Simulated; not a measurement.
## Changed inputs in constrained RPA: ReSe2 (1H sheet)

Wanted: the sensitivity and cost of U and J for ReSe2 (1H sheet).

Program: an electronic-structure code. Level of theory: constrained RPA on LDA, plane waves, PAW. Results are calculated unless marked as measured.

## (1) The starting structure

The cell holds 3 atoms: 1 Re and 2 Se. Cell: a = 3.391 Å, b = 3.391 Å, c = 30.630 Å, α = 90.0°, β = 90.0°, γ = 120.0°. Vacuum lies along c.

Coordinates:

```cif
data_structure
_symmetry_space_group_name_H-M 'P 1'
_symmetry_Int_Tables_number 1
_cell_length_a 3.3908
_cell_length_b 3.3908
_cell_length_c 30.6298
_cell_angle_alpha 90.000
_cell_angle_beta 90.000
_cell_angle_gamma 120.000
_cell_volume 304.98
loop_
_atom_site_label
_atom_site_type_symbol
_atom_site_fract_x
_atom_site_fract_y
_atom_site_fract_z
_atom_site_occupancy
Re1 Re 0.00000 0.00000 0.31135 1
Se2 Se 0.33333 0.66667 0.36112 1
Se3 Se 0.33333 0.66667 0.26158 1
```

The structure was relaxed with LDA. The structure was generated from a model, not taken from a measurement. The runs that relaxed it are not among those shown. The program's search for lower electronic states was switched off, so nothing shows that the state found is the lowest. Spin-orbit coupling is left out unless a step names it. The default PAW set here is soft_2. Its files were made with PBE. The Coulomb interaction is cut off across the vacuum.

## (2) Base: Re d + anion p, bands v8 to c3, 6×6×1 mesh, medium accuracy

Constrained RPA screens the interaction with every transition except those inside the target bands, which a later many-body model would treat itself.

File input.yaml:

```yaml
crystal:
  lattice:
    - [-2.93647998, 1.69537751, 0.0]
    - [0.0, -3.39075502, 0.0]
    - [0.0, 0.0, 30.62976044]
  atoms:
    - { symbol: Re, position: [0.0, 0.0, 0.3113549128] }
    - { symbol: Se, position: [0.3333333333, 0.6666666667, 0.3611248547] }
    - { symbol: Se, position: [0.3333333333, 0.6666666667, 0.2615849709] }
  periodic: [true, true, false]
kpoints:
  mp_grid: { grid: [12, 12, 1] }
hamiltonian:
  xc: lda
scf:
  occupations: { method: gaussian, width: 0.08 }
  n_extra_bands: 19
  max_iter: 150
  lower_state_search: "off"
output:
  crpa:
    kmesh: [6, 6, 1]
    target_bands: [v8, c3]
    projections: [{ species: Re, l: d, shell: 5 }, { species: Se, l: p, shell: 4 }]
  local_orbitals:
    kmesh: [12, 12, 1]
    orbitals: [{ species: Re, l: d, shell: 5 }, { species: Se, l: p, shell: 4 }]
    window: { bands: [v8, c3] }
    seedname: lo
```

The run is started by

```console
dft run input.yaml --threads 4 --pin off --max-ram 14745MiB --backend cpu --events-out ev --progress --plain --runs-dir out
```

Numbers of over 12 decimals in the logs are rounded to 6 here.

Output:

```text
scf.n_extra_bands = 19 over 24 filled bands (N_el = 47.0): the run solves 43 bands
Engine: dft, aarch64-unknown-linux-gnu
Pseudopotentials: kind: paw
Pseudopotential: Re, paw, valence charge 15, recommended cutoff 420 eV (normal), Re.paw
Pseudopotential: Se, paw, valence charge 16, recommended cutoff 420 eV (normal), Se.paw
Functional definition: SPW92
  exchange = slater_x
  correlation = pw_c
Crystal: 3 atoms, lattice volume = 304.977 Å³
Basis set: ecut = 420 eV, 5995 PW (Γ)
Bands: 43, of which v1, the nominal top of the filled ones, is band 24 counted from 1 (23 counted from 0)
Symmetry: 12 space group operations
Space group: P-6m2 (ITA 187), of the structure as read, at distance tolerance 6.7e-5 Å
k-points: 19 of 144 (time reversal used)
Non-local potential: Re, projectors of the file, l = 0: 3, l = 1: 2, l = 2: 2, l = 3: 1
Non-local potential: Se, projectors of the file, l = 0: 2, l = 1: 2, l = 2: 3, l = 3: 1
PAW form: soft (Blöchl's): semilocal exchange-correlation on the pseudo side does not see the compensation charge
PAW frozen core: Re, regenerated for the run's functional, and the local potential with it (the file was generated under x = pbe(κ = 0.804, μ = 0.219515), c = pbe(β = 0.066725))
PAW frozen core: Se, regenerated for the run's functional, and the local potential with it (the file was generated under x = pbe(κ = 0.804, μ = 0.219515), c = pbe(β = 0.066725))
PAW one-centre angular grid: Re, 590 points (default); XC on 64 Gauss nodes
PAW one-centre angular grid: Se, 590 points (default); XC on 64 Gauss nodes
Initial density: superposition of atomic densities (neutral atoms: chi_scale 0, normalization atom), corrected by the library's trained network
Initial wavefunctions: pseudopotential atomic-orbital guess
Functional: x = slater, c = lda
SCF iter   1: F=—  HF=-21374.361430 eV  |F-HF|=—  |Δ(HF+E_count)|=         —  Δρ=5.78e-3  dr2=2.25e-1  ethr=1.77e-3  ⟨swp⟩=11.7  Hψ=5800  notcnv=0  defer=144
preconditioner: auto → LDOS  [metal: Δε(μ)=0.097 eV  Ē_g=13.391 eV  σ=0.080 eV  W_gap=0.47  n_scr=18 (ndim 8)  ℏωp=9.3 eV  f_vac=0.777  D(μ)=2.57/eV (n_scr^D=12)  β→1.0]
SCF iter   2: F=—  HF=-21374.330746 eV  |F-HF|=—  |Δ(HF+E_count)|=   3.07e-2  Δρ=2.36e-3  dr2=1.64e-2  ethr=4.79e-4  ⟨swp⟩=2.9  Hψ=1263  notcnv=0  defer=264
SCF iter   3: F=—  HF=-21374.327995 eV  |F-HF|=—  |Δ(HF+E_count)|=   2.75e-3  Δρ=1.24e-3  dr2=1.45e-2  ethr=3.50e-5  ⟨swp⟩=3.9  Hψ=1438  notcnv=0  defer=264
SCF iter   4: F=—  HF=-21374.325989 eV  |F-HF|=—  |Δ(HF+E_count)|=   2.01e-3  Δρ=3.68e-4  dr2=1.28e-3  ethr=3.09e-5  ⟨swp⟩=2.4  Hψ=715  notcnv=0  defer=264
SCF iter   5: F=—  HF=-21374.325718 eV  |F-HF|=—  |Δ(HF+E_count)|=   2.71e-4  Δρ=9.32e-5  dr2=9.93e-5  ethr=2.72e-6  ⟨swp⟩=2.4  Hψ=768  notcnv=0  defer=264
[...]
cRPA screening: q 29/36 (q-point 18)
cRPA screening: q 31/36 (q-point 19)
cRPA screening: q 33/36 (q-point 20)
SCF converged after 7 iterations
Free energy (F): -21374.325702 eV
Harris-Foulkes:  -21374.325702 eV  (|F-HF|=4.11e-8)
Internal energy: -21374.317219 eV  (E = F + TS)
E sigma→0 (E₀):  -21374.321461 eV
Entropy (-TS):   -0.008483 eV (-2.828 meV/atom)
Fermi energy:    -3.907614 eV
--- Per-component energies (eV) ---
  E_band       = -1715.636016
  E_kinetic    = 782.157280
  E_local      = -128223.996167  (includes V_loc(G=0)·N_el)
  E_nonlocal   = -1120.029998
  E_hartree    = 63535.779309
  E_xc         = -607.940828
  E_vxc        = -501.656157  (∫ρ·V_xc dr)
  E_paw        = -12057.470660  (= ΣΔE_a)
  E_vpaw       = 276.286244  (= ΣTr[D̂ρ^β])
  E_aug_tail   = -0.001198  (compensation charges beyond the density's cutoff)
  E_ewald      = 56312.431241
  E_core_change = 4.753801  (= ΣΔE_core)
  E_smearing   = -0.008483  (= −TS)
  E_closure    = -0.000000  (closes the sum)
  Σ components = -21374.325702   (vs F -21374.325702, Δ=0.00e0)
--- Band table (eV; the first three rows and the last of 19) ---
  k-point 0: bands = [... 20 lower, -7.5316, -6.9473, -5.5745, -2.8932, -2.8932, -2.3859, -2.3859, -1.2869, ... 15 higher]
  k-point 1: bands = [... 20 lower, -7.6750, -6.6552, -5.6632, -3.1423, -2.7678, -2.7195, -2.5436, -0.8182, ... 15 higher]
  k-point 2: bands = [... 20 lower, -8.0195, -6.4742, -5.9733, -3.3753, -3.2497, -2.9249, -2.3042, -0.2067, ... 15 higher]
  k-point 18: bands = [... 20 lower, -8.5847, -7.4486, -5.9207, -4.9974, -2.5266, -2.5038, -1.1800, 0.6378, ... 15 higher]
  the weakly bound empty levels are not read free of the cell's end (no_gap_told)
--- cRPA (band scheme, projected local orbitals): target bands 17..27 (1-based), 11 Wannier function(s), 6×6×1 mesh, 54 bands' worth read of 59 solved, ecut_chi 136.0 eV, v(q+G=0) probe_charge, pair densities all_electron ---
  χ-basis size per q: N_G = 1091..1133
  window electrons = 15.0000, filled by tetrahedron_uncorrected; constrained ε̄⁻¹(q = 0, 0) head = 0.786994; min gauge Gram eig = 0.6564
  Kanamori averages over each shell's own Wannier functions (sites counted from 0, functions from 1):
  Each shell's averages of U are screened by what lies outside the whole window alone: parameters of one model of all the shells.
    Site 0, 5D, 5 of 5 d orbitals (Wannier functions 1, 2, 3, 4, 5; wannier90's mr 1, 2, 3, 4, 5):
      screened: U = 5.7907 eV, U' = 5.0674 eV, J = 0.3792 eV
      screened, to within: U = 1.6e-2 eV, U' = 1.6e-2 eV, J = 6.5e-4 eV
      bare: V = 12.9495 eV, V' = 11.9711 eV, J = 0.5070 eV
    Site 1, 4P, 3 of 3 p orbitals (Wannier functions 6, 7, 8; wannier90's mr 1, 2, 3):
      screened: U = 5.7506 eV, U' = 4.9324 eV, J = 0.4212 eV
      screened, to within: U = 1.6e-2 eV, U' = 1.6e-2 eV, J = 9.4e-4 eV
      bare: V = 11.1118 eV, V' = 9.8793 eV, J = 0.6358 eV
    Site 2, 4P, 3 of 3 p orbitals (Wannier functions 9, 10, 11; wannier90's mr 1, 2, 3):
      screened: U = 5.7506 eV, U' = 4.9324 eV, J = 0.4212 eV
      screened, to within: U = 1.6e-2 eV, U' = 1.6e-2 eV, J = 9.4e-4 eV
      bare: V = 11.1118 eV, V' = 9.8793 eV, J = 0.6358 eV
  Hermiticity witness max|P − P†| over intra, direct and exchange elements: 9.33e-15 eV (screened), 1.78e-15 eV (bare)
  Reality witness max|Im| over intra, direct and exchange elements: 1.38e-9 eV (screened), 7.44e-12 eV (bare)
```

Run time: 15 min. Hardware: 4 threads of Arm Neoverse V1, shared host; peak memory 2.3 GiB.

This step gave:

```yaml
u: 5.791 eV
u_prime_inter_orbital: 5.067 eV
j: 0.3792 eV
bare_v: 12.95 eV
bare_j: 0.5070 eV
stated_bound_on_u: 0.01587 eV
u_over_bare_v: 0.4472
electrons_in_the_window: 15.00
head_of_the_constrained_inverse_dielectric_matrix: 0.7870
least_eigenvalue_of_the_projection_s_overlap: 0.6564
target_functions: 11
bands_in_the_sums: 54
r_m_s_miss_of_the_model_bands: 0.001053 eV
width_of_the_target_bands: 10.67 eV
weight_of_the_projected_orbitals_in_the_window: 0.9317
```

On the Re d shell, screening brings the on-site interaction from 12.9 eV down to U = 5.79 eV.

## (3) Changed: 3×3×1 mesh

input.yaml, the sections that differ from step 2:

```yaml
output:
  crpa:
    kmesh: [3, 3, 1]
    target_bands: [v8, c3]
    projections: [{ species: Re, l: d, shell: 5 }, { species: Se, l: p, shell: 4 }]
# crystal, kpoints, hamiltonian, scf: as in step 2
```

Output:

```text
[...]
Crystal: 3 atoms, lattice volume = 304.977 Å³
Basis set: ecut = 420 eV, 5995 PW (Γ)
Bands: 43, of which v1, the nominal top of the filled ones, is band 24 counted from 1 (23 counted from 0)
Symmetry: 12 space group operations
[...]
k-points: 19 of 144 (time reversal used)
[...]
SCF iter   1: F=—  HF=-21374.361430 eV  |F-HF|=—  |Δ(HF+E_count)|=         —  Δρ=5.78e-3  dr2=2.25e-1  ethr=1.77e-3  ⟨swp⟩=11.7  Hψ=5800  notcnv=0  defer=144
[...]
SCF iter   7: F=-21374.325702 eV  HF=-21374.325702 eV  |F-HF|=4.11e-8  |Δ(HF+E_count)|=   1.47e-7  Δρ=4.57e-6  dr2=8.30e-8  ethr=2.13e-10  ⟨swp⟩=21.4  Hψ=8008  notcnv=0
SCF 1 converged in 7 iterations: F = -21374.325702 eV  dr2 = 8.30e-8
[...]
NSCF: frozen V_eff on 3 k-points
[...]
cRPA screening: q 1/9
cRPA screening: q 2/9
cRPA screening: q 4/9
cRPA screening: q 8/9 (q-point 5)
SCF converged after 7 iterations
[...]
k-point 2: bands = [... 20 lower, -8.0195, -6.4742, -5.9733, -3.3753, -3.2497, -2.9249, -2.3042, -0.2067, ... 15 higher]
  k-point 18: bands = [... 20 lower, -8.5847, -7.4486, -5.9207, -4.9974, -2.5266, -2.5038, -1.1800, 0.6378, ... 15 higher]
  the weakly bound empty levels are not read free of the cell's end (no_gap_told)
[...]
χ-basis size per q: N_G = 1094..1133
[...]
screened: U = 5.7367 eV, U' = 5.0041 eV, J = 0.3780 eV
      screened, to within: U = 1.9e-2 eV, U' = 1.9e-2 eV, J = 7.3e-4 eV
      bare: V = 13.0558 eV, V' = 12.0668 eV, J = 0.5056 eV
    Site 1, 4P, 3 of 3 p orbitals (Wannier functions 6, 7, 8; wannier90's mr 1, 2, 3):
      screened: U = 5.7689 eV, U' = 4.9335 eV, J = 0.4302 eV
      screened, to within: U = 1.8e-2 eV, U' = 1.8e-2 eV, J = 1.1e-3 eV
      bare: V = 11.3539 eV, V' = 10.0981 eV, J = 0.6468 eV
    Site 2, 4P, 3 of 3 p orbitals (Wannier functions 9, 10, 11; wannier90's mr 1, 2, 3):
      screened: U = 5.7689 eV, U' = 4.9335 eV, J = 0.4302 eV
      screened, to within: U = 1.8e-2 eV, U' = 1.8e-2 eV, J = 1.1e-3 eV
      bare: V = 11.3539 eV, V' = 10.0981 eV, J = 0.6468 eV
[...]
[key lines of the parts left out:]
Free energy (F): -21374.325702 eV
Fermi energy:    -3.907614 eV
```

Wall time 2.6 min (4 threads); peak memory 2.1 GiB; 9.9 min of CPU time.

This step gave:

```yaml
u: 5.737 eV
u_prime_inter_orbital: 5.004 eV
j: 0.3780 eV
bare_v: 13.06 eV
bare_j: 0.5056 eV
stated_bound_on_u: 0.01808 eV
u_over_bare_v: 0.4394
electrons_in_the_window: 15.00
head_of_the_constrained_inverse_dielectric_matrix: 0.7362
least_eigenvalue_of_the_projection_s_overlap: 0.6687
target_functions: 11
bands_in_the_sums: 54
width_of_the_target_bands: 10.67 eV
weight_of_the_projected_orbitals_in_the_window: 0.9317
```

On the Re d shell, screening brings the on-site interaction from 13.1 eV down to U = 5.74 eV.

## (4) Changed: accuracy high

input.yaml: that of step 3 with these lines changed.

```diff
@@ -21,4 +21,5 @@
   crpa:
-    kmesh: [3, 3, 1]
+    kmesh: [6, 6, 1]
     target_bands: [v8, c3]
     projections: [{ species: Re, l: d, shell: 5 }, { species: Se, l: p, shell: 4 }]
+    accuracy: high
```

Output:

```text
[...]
Crystal: 3 atoms, lattice volume = 304.977 Å³
Basis set: ecut = 420 eV, 5995 PW (Γ)
Bands: 43, of which v1, the nominal top of the filled ones, is band 24 counted from 1 (23 counted from 0)
Symmetry: 12 space group operations
[...]
k-points: 19 of 144 (time reversal used)
[...]
screened: U = 5.7513 eV, U' = 4.9329 eV, J = 0.4213 eV
      screened, to within: U = 1.6e-3 eV, U' = 1.6e-3 eV, J = 8.2e-5 eV
      bare: V = 11.1118 eV, V' = 9.8793 eV, J = 0.6358 eV
    Site 2, 4P, 3 of 3 p orbitals (Wannier functions 9, 10, 11; wannier90's mr 1, 2, 3):
      screened: U = 5.7513 eV, U' = 4.9329 eV, J = 0.4213 eV
      screened, to within: U = 1.6e-3 eV, U' = 1.6e-3 eV, J = 8.2e-5 eV
      bare: V = 11.1118 eV, V' = 9.8793 eV, J = 0.6358 eV
[...]
[key lines of the parts left out:]
SCF converged after 7 iterations
Free energy (F): -21374.325702 eV
Fermi energy:    -3.907614 eV
```

Wall time 23 min (4 threads); peak memory 2.5 GiB; 1.5 h of CPU time.

Numbers from this step:

```yaml
u: 5.792 eV
u_prime_inter_orbital: 5.068 eV
j: 0.3793 eV
bare_v: 12.95 eV
bare_j: 0.5070 eV
stated_bound_on_u: 0.001514 eV
u_over_bare_v: 0.4473
electrons_in_the_window: 15.00
head_of_the_constrained_inverse_dielectric_matrix: 0.7870
least_eigenvalue_of_the_projection_s_overlap: 0.6564
target_functions: 11
bands_in_the_sums: 54
width_of_the_target_bands: 10.67 eV
weight_of_the_projected_orbitals_in_the_window: 0.9317
```

On the Re d shell, screening brings the on-site interaction from 12.9 eV down to U = 5.79 eV.

[end of part 1 of 2]

[Paths, hosts, dates, memory and timing lines, banners, echoed tables and standing remarks are left out of the program output.]

[Logs are printed without paths, hosts, clocks, repeated set-up lines and the standing remarks that a program may print on its own settings, such as how far it seeks lower states.]

[Runs of the session that timed out or met a known fault of the program may be left out.]

[Hosts, paths, dates, database ids (printed as entryN), source tags and the programs' standing remarks are cut or masked in the printed files.]
